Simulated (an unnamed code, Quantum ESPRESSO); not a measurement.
**CoTe2 in the CdI2 structure: does it carry moments?**

Aim: find out whether CoTe2 in the CdI2 structure keeps magnetic moments.

Method: PBE with U = 2.62 eV on Co d, ortho-atomic projectors; plane waves, U on orthogonalised atomic orbitals unless named otherwise, collinear spin, no spin–orbit coupling, in Quantum ESPRESSO 7.5.

## Step 1: Set-up

It takes space group P-3m1 (No. 164, trigonal). Conventional cell: a = 3.668 Å, b = 3.668 Å, c = 5.110 Å, α = 90.00°, β = 90.00°, γ = 120.00°. Nearest to Co lie 6 Te at 2.47 Å. Nearest to Te lie 3 Co at 2.47 Å. CdI2 prototype, lattice guessed from radii. Farther neighbours and most contacts between anions are not listed.

This cell was built for the study (CdI2 prototype, lattice guessed from radii), not taken from an experiment; the compound need not form in this structure.

The cell was relaxed beforehand in the unnamed code under LDA with U = 3.32 eV on Co d, ortho-atomic projectors, D3(BJ) dispersion, from parallel moments.

## Step 2: Probe run

One run in the crystal's own cell, under PBE with U = 2.62 eV on Co d, ortho-atomic projectors, Quantum ESPRESSO with GBRV potentials, shows which elements keep a moment. Transition or f elements with 0.3 μB or more enter the spin model; moments induced on other atoms do not.

Contents of pw.in:

```
&control
  calculation = 'scf'
  prefix = 'pw'
  outdir = './tmp/'
  pseudo_dir = './pseudo/'
  verbosity = 'low'
/
&system
  ibrav = 0
  nat = 3
  ntyp = 2
  ecutwfc = 45
  ecutrho = 360
  nbnd = 25
  occupations = 'smearing'
  smearing = 'fd'
  degauss = 0.00367493
  nspin = 2
  starting_magnetization(1) = 0.1765
/
&electrons
  conv_thr = 7.5e-09
  electron_maxstep = 120
  mixing_beta = 0.3
  mixing_mode = 'plain'
/
ATOMIC_SPECIES
  Co 58.9332 Co.upf
  Te 127.6000 Te.upf
CELL_PARAMETERS angstrom
  3.66800884 0.00002748 0.00000000
  -1.83402821 3.17657510 0.00000000
  0.00000000 0.00000000 5.10964541
ATOMIC_POSITIONS crystal
  Co 0.00000000 0.00000000 0.00000000
  Te 0.33333333 0.66666667 0.25001910
  Te 0.66666667 0.33333333 0.74998090
K_POINTS automatic
  8 8 5 0 0 0
HUBBARD {ortho-atomic}
U Co-3d 2.62
```

Started as:

```sh
$ OMP_NUM_THREADS=1 mpirun -n 4 pw.x -nk 4 -in pw.in > pw.out
```

The program printed:

```text
Program PWSCF v.7.5 starts
[...]
unit-cell volume          =     401.7711 (a.u.)^3
     number of atoms/cell      =            3
[...]
number of electrons       =        29.00
     number of Kohn-Sham states=           25
     kinetic-energy cutoff     =      45.0000  Ry
     charge density cutoff     =     360.0000  Ry
     scf convergence threshold =      7.5E-09
[...]
Exchange-correlation= SLA  PW   PBE  PBE
[...]
Hubbard projectors: ortho-atomic
     Hubbard parameters of DFT+U (Dudarev formulation) in eV:
[...]
atomic species   magnetization
[...]
6 Sym. Ops., with inversion, found
[...]
number of k points=    56  Fermi-Dirac smearing, width (Ry)=  0.0037
[...]
Number of occupied Hubbard levels =    7.0000
     Atomic wfc used for Hubbard projectors are orthogonalized
[...]
iteration #  1     ecut=    45.00 Ry     beta= 0.30
[...]
Number of occupied Hubbard levels =    5.1484
     total energy              =    -348.58638401 Ry
     estimated scf accuracy    <       7.41125618 Ry
     total magnetization       =     3.17 Bohr mag/cell
     absolute magnetization    =     3.33 Bohr mag/cell
     iteration #  2     ecut=    45.00 Ry     beta= 0.30
[...]
total energy              =    -350.69570262 Ry
     estimated scf accuracy    <      12.04651229 Ry
     total magnetization       =     0.23 Bohr mag/cell
     absolute magnetization    =     0.25 Bohr mag/cell
     iteration #  3     ecut=    45.00 Ry     beta= 0.30
[...]
total energy              =    -351.16340050 Ry
     estimated scf accuracy    <       1.29643148 Ry
     total magnetization       =     0.62 Bohr mag/cell
     absolute magnetization    =     1.12 Bohr mag/cell
[...]
total energy              =    -351.36342463 Ry
[...]
iteration # 18     ecut=    45.00 Ry     beta= 0.30
[...]
total energy              =    -351.36342465 Ry
     estimated scf accuracy    <       0.00000004 Ry
     total magnetization       =    -0.00 Bohr mag/cell
     absolute magnetization    =     0.00 Bohr mag/cell
     iteration # 19     ecut=    45.00 Ry     beta= 0.30
[...]
Magnetic moment per site  (integrated on atomic sphere of radius R)
     atom   1 (R=0.278)  charge= 15.8209  magn= -0.0000
     atom   2 (R=0.278)  charge=  2.5367  magn= -0.0000
     atom   3 (R=0.278)  charge=  2.5367  magn= -0.0000
     End of self-consistent calculation
     =================== HUBBARD OCCUPATIONS ===================
     ------------------------ ATOM    1 ------------------------
     Tr[ns(  1)] (up, down, total) =   4.03718  4.03719  8.07437
     Atomic magnetic moment for atom   1 =  -0.00000
     SPIN  1
     eigenvalues:
       0.612  0.612  0.934  0.939  0.939
     eigenvectors (columns):
       0.000 -0.000 -1.000 -0.000 -0.000
      -0.823  0.072  0.000  0.125 -0.550
[...]
occupation matrix ns (before diag.):
[...]
SPIN  2
     eigenvalues:
[...]
eigenvectors (columns):
[...]
occupation matrix ns (before diag.):
[...]
0.000  0.000 -0.152  0.836 -0.000
       0.000 -0.152 -0.000 -0.000  0.836
     Number of occupied Hubbard levels =    8.0744
     Number of k-points >= 100: set verbosity='high' to print the bands.
     the Fermi energy is    11.4162 ev
!    total energy              =    -351.36342467 Ry
     estimated scf accuracy    <          2.1E-09 Ry
     smearing contrib. (-TS)   =      -0.00068959 Ry
     internal energy E=F+TS    =    -351.36273508 Ry
     The total energy is F=E-TS. E is the sum of the following terms:
     one-electron contribution =    -278.20630352 Ry
     hartree contribution      =     154.20348891 Ry
     xc contribution           =     -61.95836853 Ry
     ewald contribution        =    -165.52682992 Ry
     Hubbard energy            =       0.12527798 Ry
     total magnetization       =    -0.00 Bohr mag/cell
     absolute magnetization    =     0.00 Bohr mag/cell
     convergence has been achieved in  19 iterations
=------------------------------------------------------------------------------=
   JOB DONE.
=------------------------------------------------------------------------------=
```

The job ended after 35 s (4 MPI ranks of Arm Neoverse V2, shared host; peak memory 0.53 GiB; 2.3 min of CPU time).

No atom keeps a moment above 0.05 μB.

The run ends non-magnetic; no element reaches 0.3 μB.

## Step 3: Parallel start

The parallel start is run again with a narrower occupation width, which is kinder to small moments.

pw.in, as its differences from that of step 2:

```diff
@@ -16,3 +16,3 @@
   smearing = 'fd'
-  degauss = 0.00367493
+  degauss = 0.00293995
   nspin = 2
```

The program printed:

```text
[banner, memory and clock lines left out]
Program PWSCF v.7.5 starts
[...]
unit-cell volume          =     401.7711 (a.u.)^3
     number of atoms/cell      =            3
[...]
number of electrons       =        29.00
     number of Kohn-Sham states=           25
     kinetic-energy cutoff     =      45.0000  Ry
     charge density cutoff     =     360.0000  Ry
     scf convergence threshold =      7.5E-09
[...]
Exchange-correlation= SLA  PW   PBE  PBE
[...]
Hubbard projectors: ortho-atomic
     Hubbard parameters of DFT+U (Dudarev formulation) in eV:
[...]
atomic species   magnetization
[...]
6 Sym. Ops., with inversion, found
[...]
number of k points=    56  Fermi-Dirac smearing, width (Ry)=  0.0029
[...]
Number of occupied Hubbard levels =    7.0000
     Atomic wfc used for Hubbard projectors are orthogonalized
[...]
iteration #  1     ecut=    45.00 Ry     beta= 0.30
[...]
Number of occupied Hubbard levels =    5.1486
     total energy              =    -348.58637802 Ry
     estimated scf accuracy    <       7.41079257 Ry
     total magnetization       =     3.17 Bohr mag/cell
     absolute magnetization    =     3.33 Bohr mag/cell
     iteration #  2     ecut=    45.00 Ry     beta= 0.30
[...]
total energy              =    -350.69565281 Ry
     estimated scf accuracy    <      12.04499493 Ry
     total magnetization       =     0.23 Bohr mag/cell
     absolute magnetization    =     0.26 Bohr mag/cell
     iteration #  3     ecut=    45.00 Ry     beta= 0.30
[...]
total energy              =    -351.16327954 Ry
     estimated scf accuracy    <       1.29859906 Ry
     total magnetization       =     0.62 Bohr mag/cell
     absolute magnetization    =     1.12 Bohr mag/cell
[...]
total energy              =    -351.36329910 Ry
[...]
iteration # 18     ecut=    45.00 Ry     beta= 0.30
[...]
total energy              =    -351.36329916 Ry
     estimated scf accuracy    <       0.00000005 Ry
     total magnetization       =    -0.00 Bohr mag/cell
     absolute magnetization    =     0.00 Bohr mag/cell
     iteration # 19     ecut=    45.00 Ry     beta= 0.30
[...]
Magnetic moment per site  (integrated on atomic sphere of radius R)
     atom   1 (R=0.278)  charge= 15.8209  magn=  0.0001
     atom   2 (R=0.278)  charge=  2.5367  magn= -0.0001
     atom   3 (R=0.278)  charge=  2.5367  magn= -0.0001
     End of self-consistent calculation
     =================== HUBBARD OCCUPATIONS ===================
     ------------------------ ATOM    1 ------------------------
     Tr[ns(  1)] (up, down, total) =   4.03719  4.03707  8.07427
     Atomic magnetic moment for atom   1 =   0.00012
     SPIN  1
     eigenvalues:
       0.612  0.612  0.933  0.940  0.940
     eigenvectors (columns):
       0.000 -0.000 -1.000 -0.000 -0.000
      -0.823  0.072  0.000  0.125 -0.549
[...]
occupation matrix ns (before diag.):
[...]
SPIN  2
     eigenvalues:
[...]
eigenvectors (columns):
[...]
occupation matrix ns (before diag.):
[...]
0.000  0.000 -0.152  0.836 -0.000
       0.000 -0.152 -0.000 -0.000  0.836
     Number of occupied Hubbard levels =    8.0743
     Number of k-points >= 100: set verbosity='high' to print the bands.
     the Fermi energy is    11.4129 ev
!    total energy              =    -351.36329918 Ry
     estimated scf accuracy    <          6.0E-09 Ry
     smearing contrib. (-TS)   =      -0.00045235 Ry
     internal energy E=F+TS    =    -351.36284683 Ry
     The total energy is F=E-TS. E is the sum of the following terms:
     one-electron contribution =    -278.20759414 Ry
     hartree contribution      =     154.20479417 Ry
     xc contribution           =     -61.95845653 Ry
     ewald contribution        =    -165.52682992 Ry
     Hubbard energy            =       0.12523958 Ry
     total magnetization       =    -0.00 Bohr mag/cell
     absolute magnetization    =     0.00 Bohr mag/cell
     convergence has been achieved in  19 iterations
```

The job ended after 36 s (4 MPI ranks; peak memory 0.53 GiB).

No atom keeps a moment above 0.05 μB.

The run ends non-magnetic.

## Step 4: Outcome

```yaml
start_parallel: non-magnetic
```

**Reading.** CoTe2 in the CdI2 structure keeps no moment at this level from any start that finished. The cell was built from a prototype and relaxed; a distortion that needs a larger cell, or another structure that the compound may prefer, is not captured.

[Logs and program files are shortened in this print: banners, set-up blocks, solver, clock and traceback lines can be left out without a mark of their own.]

[Logs are printed without paths, hosts, clocks, repeated set-up lines and the standing remarks that a program may print on its own settings, such as how far it seeks lower states.]

[Hosts, paths, dates, database ids (printed as entryN), source tags and the programs' standing remarks are cut or masked in the printed files.]

[Where a cell is said to come from a database of computed structures, the database is the Materials Project.]
